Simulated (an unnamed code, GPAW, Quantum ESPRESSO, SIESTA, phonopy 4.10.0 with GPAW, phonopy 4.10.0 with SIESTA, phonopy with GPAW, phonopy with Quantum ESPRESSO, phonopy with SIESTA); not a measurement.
# SrInH3 (Pm-3m): frozen phonons in the unit cell, part 2 of 2

Is this structure of SrInH3 (Pm-3m) stable at the zone centre, and do the programs agree?

Quantum ESPRESSO 7.5; DFT LDA, plane waves, GBRV ultrasoft pseudopotentials (first level; the others are named where they enter).

So far, highest optical zone-centre mode (no LO-TO term) (cm⁻¹): step 5 (from forces to phonons, Quantum ESPRESSO LDA (own cell)) 1390.

The structure was built from a prototype and need not be the compound's stable phase.

## 7. Displaced cells, SIESTA LDA DZP (own cell)

Level of this step: DFT LDA, numerical atomic orbitals (DZP), PseudoDojo norm-conserving pseudopotentials converted to PSML (SIESTA).

Contents of forces.py:

```python
import os
import numpy as np
from ase.io import read, write
from ase.units import Rydberg
from ase.calculators.siesta import Siesta
from ase.calculators.siesta.parameters import Species
from glob import glob

def calculator(label):
    return Siesta(label='siesta', directory=label, command='mpirun -n 4 siesta < PREFIX.fdf > PREFIX.out', xc='PW92', basis_set='DZP',
                  energy_shift=0.02 * Rydberg, mesh_cutoff=800 * Rydberg, spin='non-polarized', pseudo_path=os.path.abspath('pseudo'), symlink_pseudos=True,
                  species=[Species(symbol=e, basis_set='DZP', pseudopotential=e + '.psml') for e in ['Sr', 'In', 'H']],
                  fdf_arguments={'kgrid.MonkhorstPack': ['8 0 0 0.0', '0 8 0 0.0', '0 0 8 0.0'], 'SCF.DM.Tolerance': 1e-6, 'MaxSCFIterations': 200, 'SCF.MustConverge': True,
                                 'ElectronicTemperature': '0.01 eV', 'SCF.Mixer.Weight': 0.2, 'SCF.Mixer.History': 8, 'Diag.ParallelOverK': True,
                                 'Grid.CellSampling': ['0.5 0.5 0.0', '0.5 0.0 0.5', '0.0 0.5 0.5']})

forces = []
for name in sorted(glob('POSCAR-*')):
    atoms = read(name, format='vasp')
    atoms.calc = calculator(name.replace('POSCAR', 'disp'))
    forces.append(atoms.get_forces())
    print(name, 'energy', round(atoms.get_potential_energy(), 6), 'eV  largest force', round(float(abs(forces[-1]).max()), 5), 'eV/A', flush=True)
np.save('forces.npy', np.array(forces))
```

Contents of POSCAR:

```
Sr In H 
 1.0000000000000000
     4.5459853000000008    0.0000000000000000    0.0000000000000000
     0.0000000000000000    4.5459853000000008    0.0000000000000000
     0.0000000000000000    0.0000000000000000    4.5459853000000008
 Sr  In  H  
   1   1   3
Direct
  0.5000000000000000  0.5000000000000000  0.5000000000000000
  0.0000000000000000  0.0000000000000000  0.0000000000000000
  0.0000000000000000  0.5000000000000000  0.5000000000000000
  0.5000000000000000  0.5000000000000000  0.0000000000000000
  0.5000000000000000  0.0000000000000000  0.5000000000000000
```

Contents of displace.py:

```python
import phonopy
from phonopy.interface.calculator import read_crystal_structure, write_supercells_with_displacements

cell, info = read_crystal_structure('POSCAR', interface_mode='vasp')
ph = phonopy.Phonopy(cell, supercell_matrix=[1, 1, 1], primitive_matrix='P')
ph.generate_displacements(distance=0.03)
write_supercells_with_displacements('vasp', ph.supercell, ph.supercells_with_displacements)
ph.save('phonopy_disp.yaml')
print(len(ph.supercells_with_displacements), 'displaced supercells of', len(ph.supercell), 'atoms')
```

On the command line:

```
> python displace.py
> python forces.py
```

Output:

```text
POSCAR-001 energy -2777.593063 eV  largest force 0.28113 eV/A
POSCAR-002 energy -2777.597463 eV  largest force 0.02935 eV/A
POSCAR-003 energy -2777.59534 eV  largest force 0.19457 eV/A
```

Worked out from the results:

```
net force left over, by displaced cell : 4.00e-4, 1.70e-4, 2.00e-5 eV/Å
```

The largest force components lie between 0.029 and 0.28 eV/Å.

## 8. Force constants by phonopy, SIESTA LDA DZP (own cell)

Contents of phonons.py:

```python
import numpy as np
import phonopy

ph = phonopy.load('phonopy_disp.yaml', produce_fc=False, is_nac=False)
f = np.load('forces.npy')
ph.forces = f - f.mean(axis=1, keepdims=True)
ph.produce_force_constants()
ph.symmetrize_force_constants()
ph.run_qpoints([[0, 0, 0]])
print('THz', np.round(ph.qpoints.frequencies[0], 3))
ph.set_irreps([0, 0, 0], degeneracy_tolerance=0.05)
ph.show_irreps()
```

On the command line:

```
> python phonons.py
```

Output:

```text
THz [-14.454 -14.454 -14.454 -10.496 -10.496 -10.496  -0.      0.      0.
   2.427   2.427   2.427  47.422  47.422  47.422]

-------------------------------
  Irreducible representations
-------------------------------
q-point: [0. 0. 0.]
Point group: m-3m
Point group at q-point: m-3m

Original rotation matrices:

     1         2         3         4         5         6
 --------  --------  --------  --------  --------  --------
  1  0  0  -1  0  0   0 -1  0   0  1  0  -1  0  0   1  0  0
  0  1  0   0 -1  0   1  0  0  -1  0  0   0 -1  0   0  1  0
  0  0  1   0  0 -1   0  0  1   0  0 -1   0  0  1   0  0 -1

     7         8         9        10        11        12
 --------  --------  --------  --------  --------  --------
  0  1  0   0 -1  0   1  0  0  -1  0  0   0 -1  0   0  1  0
 -1  0  0   1  0  0   0 -1  0   0  1  0  -1  0  0   1  0  0
  0  0  1   0  0 -1   0  0 -1   0  0  1   0  0 -1   0  0  1

    13        14        15        16        17        18
 --------  --------  --------  --------  --------  --------
 -1  0  0   1  0  0   0  1  0   0 -1  0   0  0  1   0  0 -1
  0  1  0   0 -1  0   1  0  0  -1  0  0   1  0  0  -1  0  0
  0  0 -1   0  0  1   0  0 -1   0  0  1   0  1  0   0 -1  0

    19        20        21        22        23        24
 --------  --------  --------  --------  --------  --------
  0  0  1   0  0 -1   0  0  1   0  0 -1   0  0  1   0  0 -1
  0 -1  0   0  1  0  -1  0  0   1  0  0   0  1  0   0 -1  0
  1  0  0  -1  0  0   0 -1  0   0  1  0  -1  0  0   1  0  0

    25        26        27        28        29        30
 --------  --------  --------  --------  --------  --------
  0  0 -1   0  0  1   0  0 -1   0  0  1   0  0 -1   0  0  1
  1  0  0  -1  0  0   0 -1  0   0  1  0  -1  0  0   1  0  0
  0 -1  0   0  1  0  -1  0  0   1  0  0   0  1  0   0 -1  0

    31        32        33        34        35        36
 --------  --------  --------  --------  --------  --------
  0  0 -1   0  0  1   0  1  0   0 -1  0   1  0  0  -1  0  0
[...]
37        38        39        40        41        42
 --------  --------  --------  --------  --------  --------
[...]
43        44        45        46        47        48
 --------  --------  --------  --------  --------  --------
[...]
Transformation matrix:

 1.000  0.000  0.000
 0.000  1.000  0.000
 0.000  0.000  1.000

Rotation matrices after transformation matrix:

     E         i        C4        S4       C4^2       sgh
 --------  --------  --------  --------  --------  --------
[...]
C4        S4       C4^2       sgh       C2        sgd
 --------  --------  --------  --------  --------  --------
[...]
C4^2       sgh       C2        sgd       C3        S6
 --------  --------  --------  --------  --------  --------
[...]
C2        sgd       C3        S6        C4        S4
 --------  --------  --------  --------  --------  --------
[...]
C3        S6        C2        sgd       C3        S6
 --------  --------  --------  --------  --------  --------
[...]
C4        S4        C3        S6        C4        S4
 --------  --------  --------  --------  --------  --------
[...]
0  1  0   0 -1  0   0  0  1   0  0 -1   0  0  1   0  0 -1
  1  0  0  -1  0  0   1  0  0  -1  0  0   0 -1  0   0  1  0

    C3        S6        C2        sgd       C3        S6
 --------  --------  --------  --------  --------  --------
  0 -1  0   0  1  0  -1  0  0   1  0  0   0 -1  0   0  1  0
  0  0  1   0  0 -1   0  0  1   0  0 -1   0  0 -1   0  0  1
 -1  0  0   1  0  0   0  1  0   0 -1  0   1  0  0  -1  0  0

    C2        sgd       C3        S6        C4        S4
 --------  --------  --------  --------  --------  --------
 -1  0  0   1  0  0   0  1  0   0 -1  0   1  0  0  -1  0  0
  0  0 -1   0  0  1   0  0 -1   0  0  1   0  0 -1   0  0  1
  0 -1  0   0  1  0  -1  0  0   1  0  0   0  1  0   0 -1  0

Character table:

  1 ( -14.454): T1u
    ( 3,   0.0) ( 3, 180.0) ( 1,   0.0) ( 1, 180.0) ( 1, 180.0) ( 1,   0.0)
    ( 1,   0.0) ( 1, 180.0) ( 1, 180.0) ( 1,   0.0) ( 1, 180.0) ( 1,   0.0)
    ( 1, 180.0) ( 1,   0.0) ( 1, 180.0) ( 1,   0.0) ( 0,   0.0) ( 0,   0.0)
    ( 1, 180.0) ( 1,   0.0) ( 0,   0.0) ( 0,   0.0) ( 1,   0.0) ( 1, 180.0)
    ( 0,   0.0) ( 0,   0.0) ( 1, 180.0) ( 1,   0.0) ( 0,   0.0) ( 0,   0.0)
    ( 1,   0.0) ( 1, 180.0) ( 0,   0.0) ( 0,   0.0) ( 1,   0.0) ( 1, 180.0)
    ( 0,   0.0) ( 0,   0.0) ( 1, 180.0) ( 1,   0.0) ( 0,   0.0) ( 0,   0.0)
    ( 1, 180.0) ( 1,   0.0) ( 0,   0.0) ( 0,   0.0) ( 1,   0.0) ( 1, 180.0)

  4 ( -10.496): T2u
    ( 3,   0.0) ( 3, 180.0) ( 1, 180.0) ( 1,   0.0) ( 1, 180.0) ( 1,   0.0)
    ( 1, 180.0) ( 1,   0.0) ( 1, 180.0) ( 1,   0.0) ( 1,   0.0) ( 1, 180.0)
    ( 1, 180.0) ( 1,   0.0) ( 1,   0.0) ( 1, 180.0) ( 0,   0.0) ( 0,   0.0)
    ( 1,   0.0) ( 1, 180.0) ( 0,   0.0) ( 0,   0.0) ( 1, 180.0) ( 1,   0.0)
    ( 0,   0.0) ( 0,   0.0) ( 1,   0.0) ( 1, 180.0) ( 0,   0.0) ( 0,   0.0)
    ( 1, 180.0) ( 1,   0.0) ( 0,   0.0) ( 0,   0.0) ( 1, 180.0) ( 1,   0.0)
    ( 0,   0.0) ( 0,   0.0) ( 1,   0.0) ( 1, 180.0) ( 0,   0.0) ( 0,   0.0)
    ( 1,   0.0) ( 1, 180.0) ( 0,   0.0) ( 0,   0.0) ( 1, 180.0) ( 1,   0.0)

  7 (  -0.000): T1u
[...]
10 (   2.427): T1u
[...]
13 (  47.422): T1u
    ( 3,   0.0) ( 3, 180.0) ( 1,   0.0) ( 1, 180.0) ( 1, 180.0) ( 1,   0.0)
    ( 1,   0.0) ( 1, 180.0) ( 1, 180.0) ( 1,   0.0) ( 1, 180.0) ( 1,   0.0)
    ( 1, 180.0) ( 1,   0.0) ( 1, 180.0) ( 1,   0.0) ( 0,   0.0) ( 0,   0.0)
    ( 1, 180.0) ( 1,   0.0) ( 0,   0.0) ( 0,   0.0) ( 1,   0.0) ( 1, 180.0)
    ( 0,   0.0) ( 0,   0.0) ( 1, 180.0) ( 1,   0.0) ( 0,   0.0) ( 0,   0.0)
    ( 1,   0.0) ( 1, 180.0) ( 0,   0.0) ( 0,   0.0) ( 1,   0.0) ( 1, 180.0)
    ( 0,   0.0) ( 0,   0.0) ( 1, 180.0) ( 1,   0.0) ( 0,   0.0) ( 0,   0.0)
    ( 1, 180.0) ( 1,   0.0) ( 0,   0.0) ( 0,   0.0) ( 1,   0.0) ( 1, 180.0)
```

Numbers from this step:

```
highest optical zone-centre mode (no LO-TO term) : 1582 cm⁻¹
lowest optical zone-centre mode                  : -482.1 cm⁻¹
```

No LO-TO term; unit eigenvectors of the mass-weighted matrix. The modes at Γ (shares of kinetic energy by element, %) (negative means imaginary):

```csv
mode,frequency (cm⁻¹),symmetry,Sr %,In %,H %
1,-482.1,T1u,0,2,98
2,-482.1,T1u,0,2,98
3,-482.1,T1u,0,2,98
4,-350.1,T2u,0,0,100
5,-350.1,T2u,0,0,100
6,-350.1,T2u,0,0,100
7,0.0,T1u,43,56,1
8,0.0,T1u,43,56,1
9,0.0,T1u,43,56,1
10,81.0,T1u,56,42,1
11,81.0,T1u,56,42,1
12,81.0,T1u,56,42,1
13,1581.8,T1u,1,0,99
14,1581.8,T1u,1,0,99
15,1581.8,T1u,1,0,99
```

Displacements in mode 2 (-482.1 cm⁻¹), the largest set to 1:
```
Sr1  0.00  0.00  0.00
In2 -0.02  0.00  0.00
H3   0.03  0.00  0.00
H4   1.00  0.00  0.00
H5   1.00  0.00  0.00
```

Displacements in mode 15 (1581.8 cm⁻¹), the largest set to 1:
```
Sr1 -0.01  0.00  0.00
In2  0.00  0.00  0.00
H3   1.00  0.00  0.00
H4  -0.01  0.00  0.00
H5  -0.01  0.00  0.00
```

The highest optical mode goes from 1390 cm⁻¹ in the first level to 1582 cm⁻¹, in a cell 4.4 % larger.

## 9. Side by side: Quantum ESPRESSO LDA GBRV ultrasoft 40 (own cell) and SIESTA LDA DZP (own cell)

Both runs label their modes, so like is set beside like.

Worked out from the results:

```yaml
root_mean_square_difference: 115.3 cm⁻¹
largest_difference: 191.5 cm⁻¹
```

Optical modes, paired by symmetry label. Frequencies side by side, by row:

```csv
q (reciprocal lattice),mode,Quantum ESPRESSO LDA GBRV ultrasoft 40 (own cell) (cm⁻¹),SIESTA LDA DZP (own cell) (cm⁻¹)
0 0 0,1,-549.9,-482.1
0 0 0,2,-549.9,-482.1
0 0 0,3,-549.9,-482.1
0 0 0,4,-458.6,-350.1
0 0 0,5,-458.6,-350.1
0 0 0,6,-458.6,-350.1
0 0 0,10,67.85,80.95
0 0 0,11,67.85,80.95
0 0 0,12,67.85,80.95
0 0 0,13,1390,1582
0 0 0,14,1390,1582
0 0 0,15,1390,1582
```

The largest difference on the solved modes is 191.5 cm⁻¹, 14 % of the first level's highest frequency, on a mode that goes from 1390 to 1582 cm⁻¹.

## 10. Displaced cells, GPAW LDA dzp

Atomic orbitals (dzp) on a grid make a smaller and less complete basis than plane waves.

This step: DFT LDA, scalar-relativistic, numerical atomic orbitals (dzp), GPAW PAW setups (GPAW 26.7.0).

Contents of forces.py:

```python
import os
import numpy as np
from ase.io import read, write
from gpaw import GPAW, FermiDirac
from glob import glob
from ase.parallel import parprint, world

def calculator(label):
    return GPAW(mode='lcao', basis='dzp', h=0.14, xc='LDA', kpts={'size': (8, 8, 8), 'gamma': True},
                occupations=FermiDirac(0.01), convergence={'density': 1e-7}, maxiter=200, txt=label + '.txt')

forces = []
for name in sorted(glob('POSCAR-*')):
    atoms = read(name, format='vasp')
    atoms.calc = calculator(name.replace('POSCAR', 'disp'))
    forces.append(atoms.get_forces())
    parprint(name, 'energy', round(atoms.get_potential_energy(), 6), 'eV  largest force', round(float(abs(forces[-1]).max()), 5), 'eV/A', flush=True)
if world.rank == 0:
    np.save('forces.npy', np.array(forces))
```

Contents of POSCAR:

```
Sr In H 
 1.0000000000000000
     4.4812103000000016    0.0000000000000000    0.0000000000000000
     0.0000000000000000    4.4812103000000016    0.0000000000000000
     0.0000000000000000    0.0000000000000000    4.4812103000000016
 Sr  In  H  
   1   1   3
Direct
  0.4999999999999999  0.4999999999999999  0.4999999999999999
  0.0000000000000000  0.0000000000000000  0.0000000000000000
  0.0000000000000000  0.4999999999999999  0.4999999999999999
  0.4999999999999999  0.4999999999999999  0.0000000000000000
  0.4999999999999999  0.0000000000000000  0.4999999999999999
```

displace.py is that of step 7.

On the command line:

```
> python displace.py
> mpirun -n 4 gpaw python forces.py
```

Output:

```text
POSCAR-001 energy -14.849198 eV  largest force 0.20979 eV/A
POSCAR-002 energy -14.852461 eV  largest force 0.03214 eV/A
POSCAR-003 energy -14.850758 eV  largest force 0.15654 eV/A
```

Worked out from the results:

```
net force left over, by displaced cell : 0.00213, 0.0013, 0.00469 eV/Å
```

The largest force components lie between 0.032 and 0.21 eV/Å.

## 11. From forces to phonons, GPAW LDA dzp

phonons.py is that of step 8.

On the command line:

```
> python phonons.py
```

Output:

```text
THz [-16.312 -16.312 -16.312 -12.214 -12.214 -12.214  -0.     -0.      0.
   2.074   2.074   2.074  42.333  42.333  42.333]

-------------------------------
  Irreducible representations
-------------------------------
q-point: [0. 0. 0.]
Point group: m-3m
Point group at q-point: m-3m

Original rotation matrices:

     1         2         3         4         5         6
 --------  --------  --------  --------  --------  --------
  1  0  0  -1  0  0   0 -1  0   0  1  0  -1  0  0   1  0  0
  0  1  0   0 -1  0   1  0  0  -1  0  0   0 -1  0   0  1  0
  0  0  1   0  0 -1   0  0  1   0  0 -1   0  0  1   0  0 -1

     7         8         9        10        11        12
 --------  --------  --------  --------  --------  --------
[...]
13        14        15        16        17        18
 --------  --------  --------  --------  --------  --------
[...]
37        38        39        40        41        42
[...]
43        44        45        46        47        48
[...]
Transformation matrix:

 1.000  0.000  0.000
[...]
C2        sgd       C3        S6        C4        S4
[...]
C3        S6        C2        sgd       C3        S6
[...]
C4        S4        C3        S6        C4        S4
[...]
C3        S6        C2        sgd       C3        S6
 --------  --------  --------  --------  --------  --------
[...]
C2        sgd       C3        S6        C4        S4
 --------  --------  --------  --------  --------  --------
[...]
0  0 -1   0  0  1   0  0 -1   0  0  1   0  0 -1   0  0  1
  0 -1  0   0  1  0  -1  0  0   1  0  0   0  1  0   0 -1  0

Character table:

  1 ( -16.312): T1u
    ( 3,   0.0) ( 3, 180.0) ( 1,   0.0) ( 1, 180.0) ( 1, 180.0) ( 1,   0.0)
    ( 1,   0.0) ( 1, 180.0) ( 1, 180.0) ( 1,   0.0) ( 1, 180.0) ( 1,   0.0)
    ( 1, 180.0) ( 1,   0.0) ( 1, 180.0) ( 1,   0.0) ( 0,   0.0) ( 0,   0.0)
[...]
4 ( -12.214): T2u
[...]
7 (  -0.000): T1u
[...]
10 (   2.074): T1u
[...]
13 (  42.333): T1u
[...]
( 0,   0.0) ( 0,   0.0) ( 1, 180.0) ( 1,   0.0) ( 0,   0.0) ( 0,   0.0)
    ( 1, 180.0) ( 1,   0.0) ( 0,   0.0) ( 0,   0.0) ( 1,   0.0) ( 1, 180.0)
```

Worked out from the results:

```
highest optical zone-centre mode (no LO-TO term) : 1412 cm⁻¹
lowest optical zone-centre mode                  : -544.1 cm⁻¹
```

No LO-TO term; unit eigenvectors of the mass-weighted matrix. Modes at Γ, with each element's share of the kinetic energy (negative means imaginary):

```csv
mode,frequency (cm⁻¹),symmetry,Sr %,In %,H %
1,-544.1,T1u,0,1,99
2,-544.1,T1u,0,1,99
3,-544.1,T1u,0,1,99
4,-407.4,T2u,0,0,100
5,-407.4,T2u,0,0,100
6,-407.4,T2u,0,0,100
7,0.0,T1u,43,56,1
8,0.0,T1u,43,56,1
9,0.0,T1u,43,56,1
10,69.2,T1u,56,43,1
11,69.2,T1u,56,43,1
12,69.2,T1u,56,43,1
13,1412.1,T1u,1,0,99
14,1412.1,T1u,1,0,99
15,1412.1,T1u,1,0,99
```

The highest optical mode goes from 1390 cm⁻¹ in the first level to 1412 cm⁻¹ in the same cell.

## 12. The two compared: Quantum ESPRESSO LDA GBRV ultrasoft 40 (own cell) and GPAW LDA dzp

Numbers from this step:

```yaml
root_mean_square_difference: 27.95 cm⁻¹
largest_difference: 51.16 cm⁻¹
```

Optical modes, paired by symmetry label. Frequencies side by side, by row:

```csv
q (reciprocal lattice),mode,Quantum ESPRESSO LDA GBRV ultrasoft 40 (own cell) (cm⁻¹),GPAW LDA dzp (cm⁻¹)
0 0 0,1,-549.9,-544.1
0 0 0,2,-549.9,-544.1
0 0 0,3,-549.9,-544.1
0 0 0,4,-458.6,-407.4
0 0 0,5,-458.6,-407.4
0 0 0,6,-458.6,-407.4
0 0 0,10,67.85,69.19
0 0 0,11,67.85,69.19
0 0 0,12,67.85,69.19
0 0 0,13,1390,1412
0 0 0,14,1390,1412
0 0 0,15,1390,1412
```

The largest difference on the solved modes is 51.2 cm⁻¹, 3.7 % of the first level's highest frequency, on a mode that goes from 459i to 407i cm⁻¹.

## 13. All levels side by side

Results are set side by side.

Optical modes at the zone centre, no LO-TO term. Levels:

```csv
level,volume (Å³/atom),highest (cm⁻¹),median (cm⁻¹),lowest optical (cm⁻¹),imaginary modes
Quantum ESPRESSO LDA GBRV ultrasoft 40 (own cell),18,1390,-195.4,-549.9,6
SIESTA LDA DZP (own cell),18.79,1582,-134.6,-482.1,6
GPAW LDA dzp,18,1412,-169.1,-544.1,6
```

The highest mode spans 1390.4 to 1581.8 cm⁻¹ over the rows.

## 14. Outcome

- space group after relaxation: Pm-3m
- highest and lowest optical mode, Quantum ESPRESSO LDA GBRV ultrasoft 40 (own cell): 1390 and -550 cm⁻¹
- highest and lowest optical mode, SIESTA LDA DZP (own cell): 1582 and -482 cm⁻¹
- highest and lowest optical mode, GPAW LDA dzp: 1412 and -544 cm⁻¹
- highest optical zone-centre mode (no LO-TO term) (first level): 1390 cm⁻¹

With Quantum ESPRESSO LDA the optical modes of SrInH3 at the zone centre run from 550i to 1390 cm⁻¹, so the structure is a saddle point at this level. Without the LO-TO term the highest polar mode is the transverse one. In the first level's cell, GPAW LDA dzp misses Quantum ESPRESSO LDA GBRV ultrasoft 40 by 2.0 % of its highest frequency (root mean square). Each in its own relaxed cell, SIESTA LDA DZP misses Quantum ESPRESSO LDA GBRV ultrasoft 40 by 8.3 % of its highest frequency (root mean square). SIESTA LDA DZP (own cell) and GPAW LDA dzp stand 6.8 % apart by the same measure. Imaginary modes count as negative numbers here; near zero a small change of the force constants moves a frequency far, so these shares overstate differences in soft modes and another measure could rank the levels otherwise. Every level has imaginary modes at the zone centre, so this structure is a saddle point. No LO-TO term was added to the displaced-cell results, so polar modes near Γ lack their splitting. These are harmonic frequencies at zero temperature: anharmonic shifts and linewidths and thermal expansion are left out. The unnamed code's run uses PAW files made for PBE under another functional. The structure is a hypothetical one, built on a prototype.

[Host names and launcher messages were left out of these logs when they were recorded.]

[Logs are printed without paths, hosts, clocks, repeated set-up lines and the standing remarks that a program may print on its own settings, such as how far it seeks lower states.]

[Hosts, paths, dates, database ids (printed as entryN), source tags and the programs' standing remarks are cut or masked in the printed files.]
